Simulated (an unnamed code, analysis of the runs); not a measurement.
# Scatterers in a linear Pt chain

Aim: how strongly do single defects scatter electrons in this chain?

Calculated with the unnamed code; DFT LDA, plane waves, PAW; relaxation of a chain's period, in the first sound run; inputs show where later runs differ.

Most raw output is cut from this account.

### 1. The starting structure

The cell holds 1 atom: 1 Pt. Its edges and angles: a = 7.500 Å, b = 7.500 Å, c = 2.530 Å, α = 90.0°, β = 90.0°, γ = 90.0°. Vacuum lies along a and b. The structure's axis is c.

### 2. Relaxation of atoms and period

Band widths follow the bond lengths, so the chain is relaxed first. The atoms and the third cell vector are free; the box across stays fixed as vacuum. Moments are seeded so that a magnetic state can form if it lies lower. A Fermi-Dirac smearing is set since the result may be a metal. The pressure printed is a third of the stress's trace over the whole box, vacuum included; only the stress along the axis is relaxed.

File input.yaml:

```yaml
crystal:
  lattice:
    - [7.5, 0.0, 0.0]
    - [0.0, 7.5, 0.0]
    - [0.0, 0.0, 2.5296]
  atoms:
    - { symbol: Pt, position: [0.5, 0.5, 0.0], spin: 0.6 }
magnetization:
  spin_polarized: true
kpoints:
  mp_grid: { grid: [1, 1, 32] }
scf:
  occupations: { method: fermi_dirac, width: 0.05 }
hamiltonian:
  xc: lda
relax:
  cell: { fix: [a, b, alpha, beta, gamma] }
  max_steps: 60
```

Launch:

```sh
> dft run input.yaml --threads 4 --pin off --max-ram 8192MiB --backend cpu --events-out ev --progress --plain --runs-dir out
```

Run time: 9.4 s. Hardware: 4 threads of Intel Xeon Platinum 8175M at 2.50GHz (Skylake/Cascade Lake), shared host; peak memory 0.43 GiB; 32 s of CPU time.

The steps of the relaxation:

| step | energy less that of the first step (eV) | largest force component (eV/Å) | pressure (GPa) | volume (Å³) |
| --- | --- | --- | --- | --- |
| 1 | 0.0000 | 0.0000 | -2.61 | 142.29 |
| 2 | -0.2780 | 0.0000 | -1.65 | 135.35 |
| 3 | -0.3688 | 0.0000 | 0.35 | 128.42 |
| 4 | -0.3726 | 0.0000 | -0.18 | 129.85 |
| 5 | -0.3730 | 0.0000 | -0.07 | 129.54 |
| 6* | -0.3721 | 0.0000 | -0.07 | 129.54 |

Relaxation steps marked * repeat the geometry before them on a plane-wave basis chosen anew for their cell, so energy and pressure can jump there.

| cell as run | before | after | change |
| --- | --- | --- | --- |
| c (Å) | 2.530 | 2.303 | -9.0 % |

The relaxed structure:

```
Pt
1.0
     7.50000    0.00000    0.00000
     0.00000    7.50000    0.00000
     0.00000    0.00000    2.30293
Pt
1
Direct
  0.50000 0.50000 0.00000
```

This step gave:

- energy at zero smearing: -12241.6309 eV
- cell length along the wire: 2.303 Å

The cell's length comes to 2.303 Å with no moment.

### 3. The perfect wire

This step: DFT LDA, plane waves, PAW; channels and complex bands of a perfect chain (unnamed code).

At the relaxed period the Bloch states of the perfect chain are found at each energy: those that move forward count the open channels, and those that decay describe how a disturbance dies away inside the wire itself. An energy step of 0.035 eV is under the 0.039 eV that the program asks for its thermal average at 300 K.

File input.yaml:

```yaml
crystal:
  lattice:
    - [7.5, 0.0, 0.0]
    - [0.0, 7.5, 0.0]
    - [0.0, 0.0, 2.3029311067]
  atoms:
    - { symbol: Pt, position: [0.5, 0.5, 0.0] }
kpoints:
  mp_grid: { grid: [1, 1, 35] }
scf:
  occupations: { method: fermi_dirac, width: 0.05 }
hamiltonian:
  xc: lda
output:
  transmission:
    e_range: [-2, 2]
    de: 0.035
    kmesh: [1, 1]
    reduced_basis: true
    leads: [[0, 0]]
```

Elapsed: 9.2 s, on 4 threads; peak memory 0.45 GiB; 31 s of CPU time.

Numbers from this step:

| Quantity | Value |
| --- | --- |
| energy at zero smearing | -12241.6373 eV |
| channels at the energy nearest the Fermi level, one spin | 4 |
| conductance of the lead as this run defines it | 4.000 G₀ |
| band gap | 0 eV |

The open channels of the lead, one spin by energy, zero at the Fermi level:

| energy (eV) | open channels of the lead, one spin |
| --- | --- |
| -2.000 | 3 |
| -1.895 | 4 |
| -1.790 | 4 |
| -1.685 | 6 |
| -1.615 | 6 |
| -1.510 | 6 |
| -1.405 | 6 |
| -1.300 | 6 |
| -1.195 | 6 |
| -1.090 | 6 |
| -0.985 | 6 |
| -0.915 | 6 |
| -0.810 | 6 |
| -0.705 | 6 |
| -0.600 | 6 |
| -0.495 | 6 |
| -0.390 | 4 |
| -0.285 | 4 |
| -0.215 | 4 |
| -0.110 | 4 |
| -0.005 | 4 |
| 0.100 | 4 |
| 0.205 | 4 |
| 0.310 | 4 |
| 0.415 | 3 |
| 0.485 | 3 |
| 0.590 | 3 |
| 0.695 | 3 |
| 0.800 | 3 |
| 0.905 | 3 |
| 1.010 | 3 |
| 1.115 | 1 |
| 1.185 | 1 |
| 1.290 | 1 |
| 1.395 | 1 |
| 1.500 | 1 |
| 1.605 | 1 |
| 1.710 | 1 |
| 1.815 | 1 |
| 1.885 | 1 |

The slowest values at each energy, most degenerate partners merged, listed up to 1.5 1/Å. Im kz of the slowest decaying states against energy, zero at the Fermi level:

| energy (eV) | decay 1 (Å⁻¹) | decay 2 (Å⁻¹) | decay 3 (Å⁻¹) | decay 4 (Å⁻¹) |
| --- | --- | --- | --- | --- |
| -2.000 | 0.0946 | 0.410 | 0.414 | 1.42 |
| -1.790 | 0.192 | 0.199 | 1.40 | 1.44 |
| -1.615 | 1.38 | 1.42 | - | - |
| -1.405 | 1.36 | 1.40 | - | - |
| -1.195 | 1.34 | 1.38 | - | - |
| -0.985 | 1.32 | 1.36 | - | - |
| -0.810 | 1.30 | 1.34 | 1.48 | - |
| -0.600 | 1.28 | 1.32 | 1.47 | - |
| -0.390 | 0.182 | 0.183 | 1.26 | 1.30 |
| -0.215 | 0.340 | 0.341 | 1.25 | 1.28 |
| -0.005 | 0.452 | 0.452 | 1.22 | 1.26 |
| 0.205 | 0.533 | 0.533 | 1.20 | 1.24 |
| 0.415 | 0.0177 | 0.596 | 0.596 | 1.18 |
| 0.590 | 0.174 | 0.640 | 0.640 | 1.16 |
| 0.800 | 0.254 | 0.685 | 0.685 | 1.14 |
| 1.010 | 0.312 | 0.723 | 0.724 | 1.12 |
| 1.185 | 0.0817 | 0.350 | 0.752 | 0.752 |
| 1.395 | 0.127 | 0.389 | 0.782 | 0.782 |
| 1.605 | 0.154 | 0.422 | 0.809 | 0.809 |
| 1.815 | 0.172 | 0.450 | 0.833 | 0.833 |

By hand: the program gives 5.5098 × 10^14 S/m² over the cell's cross-section of 56.25 Å² = 5.625 × 10^-19 m², so one cell conducts 3.099 × 10^-4 S. Divided by G0 = 2e²/h = 7.748 × 10^-5 S this is 4.00 G0, a resistance of 3.23 kΩ.

At the computed energy nearest the Fermi level there are 4 channels a spin, and the thermal average gives 4.00 G₀.

### 4. Relaxation of the scattering region

This step: DFT LDA, plane waves, PAW; relaxation of a junction in a chain, ends held (unnamed code).

System of this step: linear Pt chain, one Pt replaced by Pb. The cell holds 13 atoms: 12 Pt and 1 Pb. Its edges and angles: a = 7.500 Å, b = 7.500 Å, c = 30.118 Å, α = 90.0°, β = 90.0°, γ = 90.0°. Regions: held atoms, 7 atoms (7 Pt); free atoms, 6 atoms (5 Pt and 1 Pb). Vacuum lies along a and b. The structure's axis is c.

6 atoms at the defect are free to relax, while 7 stay where the perfect chain has them, so that the ends still repeat as a lead.

File input.yaml:

```yaml
crystal:
  lattice:
    - [7.5, 0.0, 0.0]
    - [0.0, 7.5, 0.0]
    - [0.0, 0.0, 30.1181043873]
  atoms:
    - { symbol: Pt, position: [0.5, 0.5, 0.0] }
    - { symbol: Pt, position: [0.5, 0.5, 0.076463348] }
    - { symbol: Pt, position: [0.5, 0.5, 0.152926697] }
    - { symbol: Pt, position: [0.5, 0.5, 0.229390045] }
    - { symbol: Pt, position: [0.5, 0.5, 0.305853393] }
    - { symbol: Pt, position: [0.5, 0.5, 0.382316742] }
    - { symbol: Pb, position: [0.5, 0.5, 0.461768326] }
    - { symbol: Pt, position: [0.5, 0.5, 0.54121991] }
    - { symbol: Pt, position: [0.5, 0.5, 0.617683258] }
    - { symbol: Pt, position: [0.5, 0.5, 0.694146607] }
    - { symbol: Pt, position: [0.5, 0.5, 0.770609955] }
    - { symbol: Pt, position: [0.5, 0.5, 0.847073303] }
    - { symbol: Pt, position: [0.5, 0.5, 0.923536652] }
kpoints:
  mp_grid: { grid: [1, 1, 2] }
scf:
  occupations: { method: fermi_dirac, width: 0.05 }
hamiltonian:
  xc: lda
relax:
  constraints: [{ sites: [0, 1, 2, 3, 10, 11, 12] }]
  f_tol: 0.03
  max_steps: 40
```

The job ended after 34 s (4 threads; peak memory 2.2 GiB; 1.8 min of CPU time).

The steps of the relaxation:

| step | energy less that of the first step (eV) | largest force component (eV/Å) |
| --- | --- | --- |
| 1 | 0.0000 | 1.2375 |
| 2 | -0.0708 | 0.8381 |
| 3 | -0.1322 | 0.0196 |
| 4 | -0.1322 | 0.0198 |

The atoms that moved most (Å):

| atom | dx | dy | dz | length |
| --- | --- | --- | --- | --- |
| Pt9 | 0.000 | 0.000 | 0.099 | 0.099 |
| Pt8 | 0.000 | 0.000 | 0.080 | 0.080 |
| Pt10 | 0.000 | 0.000 | 0.057 | 0.057 |
| Pt5 | 0.000 | 0.000 | -0.042 | 0.042 |
| Pb7 | 0.000 | 0.000 | 0.027 | 0.027 |
| Pt6 | 0.000 | 0.000 | -0.025 | 0.025 |

The relaxed structure:

```cif
data_structure
_symmetry_space_group_name_H-M 'P 1'
_symmetry_Int_Tables_number 1
_cell_length_a 7.5000
_cell_length_b 7.5000
_cell_length_c 30.1181
_cell_angle_alpha 90.000
_cell_angle_beta 90.000
_cell_angle_gamma 90.000
_cell_volume 1694.14
loop_
_atom_site_label
_atom_site_type_symbol
_atom_site_fract_x
_atom_site_fract_y
_atom_site_fract_z
_atom_site_occupancy
Pt1 Pt 0.50000 0.50000 0.00000 1
Pt2 Pt 0.50000 0.50000 0.07646 1
Pt3 Pt 0.50000 0.50000 0.15293 1
Pt4 Pt 0.50000 0.50000 0.22939 1
Pt5 Pt 0.50000 0.50000 0.30445 1
Pt6 Pt 0.50000 0.50000 0.38147 1
Pb7 Pb 0.50000 0.50000 0.46268 1
Pt8 Pt 0.50000 0.50000 0.54389 1
Pt9 Pt 0.50000 0.50000 0.62097 1
Pt10 Pt 0.50000 0.50000 0.69603 1
Pt11 Pt 0.50000 0.50000 0.77061 1
Pt12 Pt 0.50000 0.50000 0.84707 1
Pt13 Pt 0.50000 0.50000 0.92354 1
```

Numbers from this step:

```yaml
energy_at_zero_smearing: -158500.9807 eV
```

The largest force component on a free atom ends at 0.020 eV/Å, under the limit of 0.03. Pb ends nearest to Pt at 2.45 Å and Pt at 2.45 Å.

### 5. Transmission between the leads

This step: DFT LDA, plane waves, PAW; transmission of a junction in a chain (unnamed code).

The cell is now read as a scatterer between two semi-infinite leads, named by two sites one period apart. The scattering states in its self-consistent potential are matched to the leads' states at each energy. One point across is taken, as for a wire in vacuum.

File input.yaml:

```yaml
crystal:
  lattice:
    - [7.5, 0.0, 0.0]
    - [0.0, 7.5, 0.0]
    - [0.0, 0.0, 30.1181043873]
  atoms:
    - { symbol: Pt, position: [0.5, 0.5, -2.0e-10] }
    - { symbol: Pt, position: [0.5, 0.5, 0.0764633483] }
    - { symbol: Pt, position: [0.5, 0.5, 0.1529266968] }
    - { symbol: Pt, position: [0.5, 0.5, 0.2293900448] }
    - { symbol: Pt, position: [0.5, 0.5, 0.3044452265] }
    - { symbol: Pt, position: [0.5, 0.5, 0.3814739511] }
    - { symbol: Pb, position: [0.5, 0.5, 0.4626769868] }
    - { symbol: Pt, position: [0.5, 0.5, 0.5438913104] }
    - { symbol: Pt, position: [0.5, 0.5, 0.620974496] }
    - { symbol: Pt, position: [0.5, 0.5, 0.6960252684] }
    - { symbol: Pt, position: [0.5, 0.5, 0.7706099548] }
    - { symbol: Pt, position: [0.5, 0.5, 0.8470733033] }
    - { symbol: Pt, position: [0.5, 0.5, 0.9235366518] }
kpoints:
  mp_grid: { grid: [1, 1, 4] }
scf:
  occupations: { method: fermi_dirac, width: 0.05 }
hamiltonian:
  xc: lda
output:
  transmission:
    e_range: [-2, 2]
    de: 0.035
    kmesh: [1, 1]
    reduced_basis: true
    leads: [[12, 0]]
  dos: { projected: true, e_range: [-4, 3] }
  write_potential: true
  write_density: true
  volumetric_format: npy
```

It took 64 s on 4 threads; peak memory 2.7 GiB; 3.9 min of CPU time.

This step gave:

* energy at zero smearing: -158500.9838 eV
* transmission at the energy nearest the Fermi level, one spin: 2.048
* step of the lead's Hamiltonian: 78.2 meV
* conductance of the junction: 2.050 G₀

Table of transmission, one spin by energy, zero at the Fermi level:

| energy (eV) | transmission, one spin |
| --- | --- |
| -2.000 | 1.52 |
| -1.790 | 1.60 |
| -1.615 | 1.66 |
| -1.405 | 1.70 |
| -1.195 | 1.67 |
| -0.985 | 1.64 |
| -0.810 | 1.65 |
| -0.600 | 1.69 |
| -0.390 | 1.78 |
| -0.215 | 1.89 |
| -0.005 | 2.05 |
| 0.205 | 2.15 |
| 0.415 | 2.01 |
| 0.590 | 1.74 |
| 0.800 | 1.33 |
| 1.010 | 1.01 |
| 1.185 | 0.862 |
| 1.395 | 0.847 |
| 1.605 | 0.831 |
| 1.815 | 0.813 |

Open channels of the lead, one spin against energy, zero at the Fermi level:

energy (eV), open channels of the lead, one spin and a bar from the least value:
```
   -2.000       3.00 ############
   -1.895       4.00 ##################
   -1.790       4.00 ##################
   -1.685       4.00 ##################
   -1.615       6.00 ##############################
   -1.510       6.00 ##############################
   -1.405       6.00 ##############################
   -1.300       6.00 ##############################
   -1.195       6.00 ##############################
   -1.090       6.00 ##############################
   -0.985       6.00 ##############################
   -0.915       6.00 ##############################
   -0.810       6.00 ##############################
   -0.705       6.00 ##############################
   -0.600       6.00 ##############################
   -0.495       6.00 ##############################
   -0.390       4.00 ##################
   -0.285       4.00 ##################
   -0.215       4.00 ##################
   -0.110       4.00 ##################
   -0.005       4.00 ##################
    0.100       4.00 ##################
    0.205       4.00 ##################
    0.310       4.00 ##################
    0.415       4.00 ##################
    0.485       3.00 ############
    0.590       3.00 ############
    0.695       3.00 ############
    0.800       3.00 ############
    0.905       3.00 ############
    1.010       3.00 ############
    1.115       3.00 ############
    1.185       1.00 
    1.290       1.00 
    1.395       1.00 
    1.500       1.00 
    1.605       1.00 
    1.710       1.00 
    1.815       1.00 
    1.885       1.00
```

Projected DOS an atom over height of the atomic layer and energy from the Fermi level. Layers: Pt Pt Pt Pt Pt Pb Pt Pt Pt Pt Pt Pt Pt (hydrogen named only where alone); broadened by a Gaussian of 0.15 eV, since few k-points sample the long cell.

Ten even steps from '_' (0.07 states/eV) to '@' (6.16 states/eV), each cell a mean:
```
__________..______________
__________________________
....____________......::::
......__________..........
::::::::__..__::::::::....
..::::--......::::........
..__::--::..::--::__..::::
--::--**%%..%%**::::--++++
**++--++@@__@@++--==****++
****++==%%..##==++++##====
==++--++++__****--==++====
++**--**==__==##::**++****
****##**--__--++++++**####
==**%%--::__..--@@##==----
::::--..::__::..++==--....
..__..__..__..__..__..____
..__..__::__::__..__..__..
________..__..____________
__::__....__....__..__....
__..__....__....__..__....
::..__::..__..::__..::____
..____..______..____..____
```
Columns: height of the atomic layer (Å) from 2.30 to 30.1; rows upwards: energy from the Fermi level (eV) from -3.98 to 1.47.

By hand: the program gives 2.8244 × 10^14 S/m² over the cell's cross-section of 56.25 Å² = 5.625 × 10^-19 m², so one cell conducts 1.589 × 10^-4 S. Divided by G0 = 2e²/h = 7.748 × 10^-5 S this is 2.05 G0, a resistance of 6.29 kΩ.

The conductance is 2.05 G₀, with 4 channels a spin open in the lead. The lead's Hamiltonian steps by 78.2 meV, which the program calls too much for a lead. The largest term of the program's error estimate is 5 %.

### 6. Conductance and thermopower from T(E)

This step: Landauer integrals over the computed T(E), interpolated linearly between its energies (analysis of the runs above).

Conductance and thermopower are moments of T(E) over the thermal window; sliding the window along E stands for a gate that leaves T(E) rigid.

Numbers from this step:

```
conductance at 300 K, interpolated from T(E) : 2.050 G₀
thermopower at 300 K                         : -2.430 μV/K
Lorenz number over L0                        : 0.9970
```

T(E) held rigid; rough near sharp steps of T(E). Conductance at 300 K against shift of the leads' level:

| shift of the leads' level (eV) | conductance at 300 K (G₀) |
| --- | --- |
| -1.6 | 1.67 |
| -1.4 | 1.69 |
| -1.2 | 1.67 |
| -1.0 | 1.64 |
| -0.8 | 1.65 |
| -0.6 | 1.69 |
| -0.4 | 1.78 |
| -0.2 | 1.90 |
| 0.0 | 2.05 |
| 0.2 | 2.14 |
| 0.4 | 2.03 |
| 0.6 | 1.71 |
| 0.8 | 1.34 |
| 1.0 | 1.03 |
| 1.2 | 0.864 |
| 1.4 | 0.847 |
| 1.6 | 0.831 |

T(E) held rigid; rough near sharp steps of T(E). The thermopower at 300 K by shift of the leads' level:

| shift of the leads' level (eV) | thermopower at 300 K (μV/K) |
| --- | --- |
| -1.65 | -1.34 |
| -1.55 | -0.891 |
| -1.40 | -0.0191 |
| -1.30 | 0.511 |
| -1.20 | 0.796 |
| -1.10 | 0.715 |
| -0.95 | 0.0903 |
| -0.85 | -0.379 |
| -0.75 | -0.785 |
| -0.65 | -1.18 |
| -0.50 | -1.79 |
| -0.40 | -2.08 |
| -0.30 | -2.56 |
| -0.15 | -2.82 |
| -0.05 | -2.64 |
| 0.05 | -2.11 |
| 0.15 | -0.975 |
| 0.30 | 2.00 |
| 0.40 | 4.08 |
| 0.50 | 6.10 |
| 0.65 | 8.65 |
| 0.75 | 9.56 |
| 0.85 | 9.73 |
| 0.95 | 9.45 |
| 1.10 | 7.21 |
| 1.20 | 1.67 |
| 1.30 | 0.650 |
| 1.40 | 0.645 |
| 1.55 | 0.707 |
| 1.65 | 0.749 |

The two levels move by half the bias each and T(E) is held rigid. Current from the zero-bias T(E) against bias:

| bias (V) | current from the zero-bias T(E) (μA) |
| --- | --- |
| 0.000 | 0 |
| 0.100 | 15.9 |
| 0.200 | 31.7 |
| 0.300 | 47.5 |
| 0.400 | 63.3 |
| 0.500 | 78.8 |
| 0.600 | 94.2 |
| 0.700 | 109 |
| 0.800 | 124 |
| 0.900 | 139 |
| 1.000 | 153 |
| 1.100 | 167 |
| 1.200 | 180 |
| 1.300 | 193 |
| 1.400 | 206 |
| 1.500 | 218 |
| 1.600 | 230 |
| 1.700 | 241 |
| 1.800 | 252 |
| 1.900 | 263 |
| 2.000 | 273 |

By hand, Mott's formula: S = −(π²k²T/3e) d ln T/dE, and π²k²T/3e = 7.33 μV/K × eV at 300 K. The computed T is 2.00 at -0.075 eV and 2.09 at +0.065 eV, so d ln T/dE ≈ 0.340 per eV and S ≈ -2.50 μV/K, against -2.43 from the integrals.

The thermopower is -2.43 μV/K. The Lorenz ratio is 1.00, where the Wiedemann-Franz law gives 1. Moving the level by up to 0.1 eV either way gives -2.8 to -1.6 μV/K.

### 7. Relaxing the junction

This step: DFT LDA, plane waves, PAW; relaxation of a junction in a chain, ends held (unnamed code).

System of this step: linear Pt chain, two Pt replaced by Ca, 2 periods apart. The cell holds 13 atoms: 11 Pt and 2 Ca. Its edges and angles: a = 7.500 Å, b = 7.500 Å, c = 31.378 Å, α = 90.0°, β = 90.0°, γ = 90.0°. Regions: held atoms, 8 atoms (8 Pt); free atoms, 5 atoms (3 Pt and 2 Ca). Vacuum lies along a and b. The structure's axis is c.

5 atoms at the defect are free to relax, while 8 stay where the perfect chain has them, so that the ends still repeat as a lead.

File input.yaml:

```yaml
crystal:
  lattice:
    - [7.5, 0.0, 0.0]
    - [0.0, 7.5, 0.0]
    - [0.0, 0.0, 31.3781043873]
  atoms:
    - { symbol: Pt, position: [0.5, 0.5, 0.0] }
    - { symbol: Pt, position: [0.5, 0.5, 0.073392933] }
    - { symbol: Pt, position: [0.5, 0.5, 0.146785866] }
    - { symbol: Pt, position: [0.5, 0.5, 0.220178798] }
    - { symbol: Pt, position: [0.5, 0.5, 0.293571731] }
    - { symbol: Ca, position: [0.5, 0.5, 0.378437632] }
    - { symbol: Pt, position: [0.5, 0.5, 0.463303534] }
    - { symbol: Ca, position: [0.5, 0.5, 0.548169435] }
    - { symbol: Pt, position: [0.5, 0.5, 0.633035336] }
    - { symbol: Pt, position: [0.5, 0.5, 0.706428269] }
    - { symbol: Pt, position: [0.5, 0.5, 0.779821202] }
    - { symbol: Pt, position: [0.5, 0.5, 0.853214134] }
    - { symbol: Pt, position: [0.5, 0.5, 0.926607067] }
kpoints:
  mp_grid: { grid: [1, 1, 2] }
scf:
  occupations: { method: fermi_dirac, width: 0.05 }
hamiltonian:
  xc: lda
relax:
  constraints: [{ sites: [0, 1, 2, 3, 9, 10, 11, 12] }]
  f_tol: 0.03
  max_steps: 40
```

The job ended after 36 s (4 threads; peak memory 2.2 GiB).

The steps of the relaxation:

| step | energy less that of the first step (eV) | largest force component (eV/Å) |
| --- | --- | --- |
| 1 | 0.0000 | 1.4778 |
| 2 | -0.1726 | 0.3729 |
| 3 | -0.1915 | 0.0320 |
| 4 | -0.1917 | 0.0135 |

The run keeps the 16 symmetry operations that it works with, so distortions that break them were not tested.

The atoms that moved most (Å):

| atom | dx | dy | dz | length |
| --- | --- | --- | --- | --- |
| Pt5 | 0.000 | 0.000 | 0.099 | 0.099 |
| Pt9 | 0.000 | 0.000 | -0.099 | 0.099 |
| Ca6 | 0.000 | 0.000 | 0.094 | 0.094 |
| Ca8 | 0.000 | 0.000 | -0.094 | 0.094 |

The relaxed structure:

```cif
data_structure
_symmetry_space_group_name_H-M 'P 1'
_symmetry_Int_Tables_number 1
_cell_length_a 7.5000
_cell_length_b 7.5000
_cell_length_c 31.3781
_cell_angle_alpha 90.000
_cell_angle_beta 90.000
_cell_angle_gamma 90.000
_cell_volume 1765.02
loop_
_atom_site_label
_atom_site_type_symbol
_atom_site_fract_x
_atom_site_fract_y
_atom_site_fract_z
_atom_site_occupancy
Pt1 Pt 0.50000 0.50000 0.00000 1
Pt2 Pt 0.50000 0.50000 0.07339 1
Pt3 Pt 0.50000 0.50000 0.14679 1
Pt4 Pt 0.50000 0.50000 0.22018 1
Pt5 Pt 0.50000 0.50000 0.29673 1
Ca6 Ca 0.50000 0.50000 0.38144 1
Pt7 Pt 0.50000 0.50000 0.46330 1
Ca8 Ca 0.50000 0.50000 0.54517 1
Pt9 Pt 0.50000 0.50000 0.62988 1
Pt10 Pt 0.50000 0.50000 0.70643 1
Pt11 Pt 0.50000 0.50000 0.77982 1
Pt12 Pt 0.50000 0.50000 0.85321 1
Pt13 Pt 0.50000 0.50000 0.92661 1
```

This step gave:

```
energy at zero smearing : -138204.1985 eV
```

The largest force component on a free atom ends at 0.013 eV/Å, under the limit of 0.03. The first Ca ends nearest to Pt at 2.57 Å and Pt at 2.66 Å.

(Part 1 of 2 ends here.)

[Logs are printed without paths, hosts, clocks, repeated set-up lines and the standing remarks that a program may print on its own settings, such as how far it seeks lower states.]

[Hosts, paths, dates, database ids (printed as entryN), source tags and the programs' standing remarks are cut or masked in the printed files.]
